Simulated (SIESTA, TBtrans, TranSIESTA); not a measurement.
# Transport through 7 atomic layers of GaAs(001), As-terminated, between Pt(100) leads (relaxed at zero bias, lead layers held), part 4 of 4

Which level of theory is enough for the transmission of 7 atomic layers of GaAs(001), As-terminated, between Pt(100) leads (relaxed at zero bias, lead layers held)? The current runs along the third cell vector; the first and last atoms are layers of the leads.

SIESTA 5.4.2, TranSIESTA 5.4.2 and TBtrans 5.4.2; PBE, numerical atomic orbitals (DZP), PseudoDojo norm-conserving files converted to PSML; other levels are named step by step (the session's first sound run).

So far, transmission at the Fermi level: step 5 (transmission at zero bias) 0.280; step 7 (case periodic cell) 0.273; step 9 (case basis SZP, periodic cell) 0.269; step 11 (LDA PseudoDojo norm-conserving, case functional LDA, periodic …) 0.301.

## (13) T(E) at 0 V

This step: PBE, numerical atomic orbitals (DZP), PseudoDojo norm-conserving files converted to PSML; Hamiltonian of the periodic cell between leads' self-energies (TBtrans 5.4.2).

Input file TBT.fdf:

```
TS.Voltage 0 eV
TBT.HS DEV.TSHS
%block TBT.k
  28 0 0 0.0
  0 28 0 0.0
  0 0 1 0.0
%endblock TBT.k
%block TBT.Contour.line
  from -0.62 eV to 0.62 eV
  delta 0.04 eV
  method mid-rule
%endblock TBT.Contour.line
TBT.T.Bulk true
TBT.DOS.Gf true
TBT.T.Eig 0
TBT.Elecs.Eta 0.0001 eV
%include DEV.fdf
```

Started as:

```bash
> OMP_NUM_THREADS=1 mpirun -n 4 tbtrans TBT.fdf > dense.tbt0.out
```

The log of the run:

```text
[set-up: chosen lines alone; mixer, timer, moment and ruler lines and repeats of a warning are left out throughout]
                           *  WELCOME TO TBtrans  *
reinit: Reading from file TBT.fdf
reinit: System Label: DEV
tbt: Number of transport k-points = 394
tbt: Electronic temperature (reference)             =  300.0000 K
tbt: No applied bias
tbt:           >> Electrodes <<
tbt: >> Left
tbt:   Chemical shift                               =    0.000000 eV
tbt:   Electronic temperature                       =  300.000000 K
[...]
tbt:   Electronic temperature                       =  300.000000 K
tbt:   Electrode self-energy imaginary Eta          =  0.1000E-03 eV
ts:              >> TBtrans contour <<
 Left principal cell is perfect!
 Right principal cell is perfect!
Region (17): [A]-device
  [ 9 -- 25 ]
  [ 1 -- 8 ]
  [ 9 -- 14 ]
  [ 26 -- 33 ]
  [ 19 -- 25 ]
Region (3): [TRI] device region
tbt: [memory] sum of electrode and sparse: 13.830 MB
tbt: Estimated file size of DEV.TBT.nc: 29.046 MB
[...]
Currents (ensure entire Fermi function window):
Left -> Right, V [V] / I [A]:  0.00000     V /  0.00000     A
Left -> Right, V [V] / P [W]:  0.00000     V /  0.00000     W
```

The job ended after 18 min (4 MPI ranks of Arm Neoverse V2, shared host; peak memory 0.25 GiB).

One spin. Table of transmission by energy, zero at the Fermi level:

energy (eV), transmission and a bar from the least value:
```
   -0.600      0.195 
   -0.560      0.213 #####
   -0.480      0.234 ##########
   -0.440      0.258 ################
   -0.360      0.303 ###########################
   -0.320      0.314 ##############################
   -0.280      0.314 ##############################
   -0.240      0.313 ##############################
   -0.200      0.311 #############################
   -0.160      0.313 ##############################
   -0.080      0.284 ######################
   -0.040      0.274 ####################
    0.000      0.279 #####################
    0.040      0.277 #####################
    0.080      0.280 #####################
    0.160      0.282 ######################
    0.200      0.287 #######################
    0.240      0.294 #########################
    0.280      0.302 ###########################
    0.320      0.295 #########################
    0.360      0.266 ##################
    0.440      0.218 ######
    0.480      0.226 ########
    0.560      0.220 ######
    0.600      0.234 ##########
```

The conductance is 0.278 G0, within 0.5 % of that of the case PBE, DZP. Per area that is a resistance of 0.00732 Ω µm², or 6.83 fΩ m² once the contact resistance of the lead's 4.155 channels (thermal mean) is taken off.

## (14) Levels compared

This step: transmission of one junction over levels of basis, functional and code, with cost (SIESTA post-processed).

The levels are set side by side. They share one geometry, unless a row names other leads, so they differ by the settings that each row names.

Times from shared hosts. All levels:

```tsv
level	program	T at E_F, sum over listed spins	conductance (G0)	r.m.s. of T(E) from the first row	core-minutes, all zero-bias steps
PBE, DZP	TBtrans	0.2803	0.2791	0	81.28
periodic cell	TBtrans	0.2726	0.2763	0.002642	66.19
basis SZP, periodic cell	TBtrans	0.2692	0.2717	0.009175	25.4
functional LDA, periodic cell	TBtrans	0.3008	0.3053	0.02505	59.8
periodic cell, transverse k mesh 28×28	TBtrans	0.2788	0.278	0.01238	115.9
```

1e-10 stands for smaller values and for energies where a level's lead has no channel. Transmission against energy, zero at the Fermi level:

```tsv
energy (eV)	PBE, DZP	periodic cell	basis SZP, periodic cell	functional LDA, periodic cell	periodic cell, transverse k mesh …
-0.600	0.188	0.187	0.190	0.206	0.195
-0.520	0.223	0.223	0.229	0.249	0.223
-0.480	0.240	0.239	0.244	0.258	0.234
-0.440	0.260	0.259	0.260	0.283	0.258
-0.360	0.314	0.311	0.314	0.342	0.303
-0.280	0.327	0.324	0.327	0.350	0.314
-0.240	0.326	0.327	0.314	0.342	0.313
-0.200	0.313	0.311	0.313	0.345	0.311
-0.120	0.311	0.310	0.306	0.339	0.286
-0.040	0.270	0.269	0.265	0.303	0.274
0.000	0.280	0.273	0.269	0.301	0.279
0.040	0.277	0.277	0.272	0.302	0.277
0.120	0.277	0.280	0.272	0.304	0.278
0.200	0.292	0.294	0.289	0.325	0.287
0.240	0.287	0.287	0.271	0.313	0.294
0.280	0.292	0.294	0.279	0.317	0.302
0.320	0.302	0.304	0.291	0.321	0.295
0.360	0.225	0.225	0.207	0.248	0.266
0.400	0.241	0.240	0.229	0.254	0.269
0.440	0.226	0.227	0.216	0.249	0.218
0.480	0.215	0.215	0.204	0.237	0.226
0.520	0.221	0.211	0.217	0.233	0.219
0.600	0.244	0.246	0.222	0.279	0.234
```

## (15) What came out

| Quantity | Value |
| --- | --- |
| conductance, PBE, DZP | 0.279 G₀ |
| conductance, periodic cell | 0.276 G₀ |
| conductance, basis SZP, periodic cell | 0.272 G₀ |
| conductance, functional LDA, periodic cell | 0.305 G₀ |
| conductance, periodic cell, transverse k mesh 28×28 | 0.278 G₀ |
| largest force component left on a free atom in the relaxation shown, at its settings | 0.0646 eV/Å |

What this shows: The conductance is 0.279 G0 by PBE, DZP and spans 0.272 (basis SZP, periodic cell) to 0.305 G0 (functional LDA, periodic cell) over the 5 levels of the ladder counted here; side tests aren't counted. So the choice hardly matters here. In the case PBE, DZP the junction passes 6.8 % of what the lead's channels allow. Among rungs that give a conductance the cost spans 25 to 116 core-minutes on shared hosts, where costs within about 30 % count as alike and the number of cycles enters too; among the ladder's rungs the cheapest within 10 % of the conductance by PBE, DZP is basis SZP, periodic cell, a match at the Fermi level that need not hold over the whole curve. T(E) is not on one transverse mesh throughout (14×14 and 28×28), so differences between cases hold the meshes' errors too. TranSIESTA warns that the electrodes have fewer than the 20 k-points along the current that it recommends. The first level has open boundaries; rungs on a periodic cell are best compared with each other, since against an open run the change of boundary enters too. The barrier is strained to the lead's lattice, with one termination and registry; semilocal functionals give it too small a gap. Spin-orbit coupling is left out. Of the session's 17 records, 4 are not shown: repeated electrode runs and relaxations, cycles of the same form as earlier ones, some side tests of settings, or summaries that rest on unsound runs.

[Logs are printed without paths, hosts, clocks, repeated set-up lines and the standing remarks that a program may print on its own settings, such as how far it seeks lower states.]

[Hosts, paths, dates, database ids (printed as entryN), source tags and the programs' standing remarks are cut or masked in the printed files.]

[The hand estimate by Mott's formula is printed only where it lies within 25 % of the full integral.]
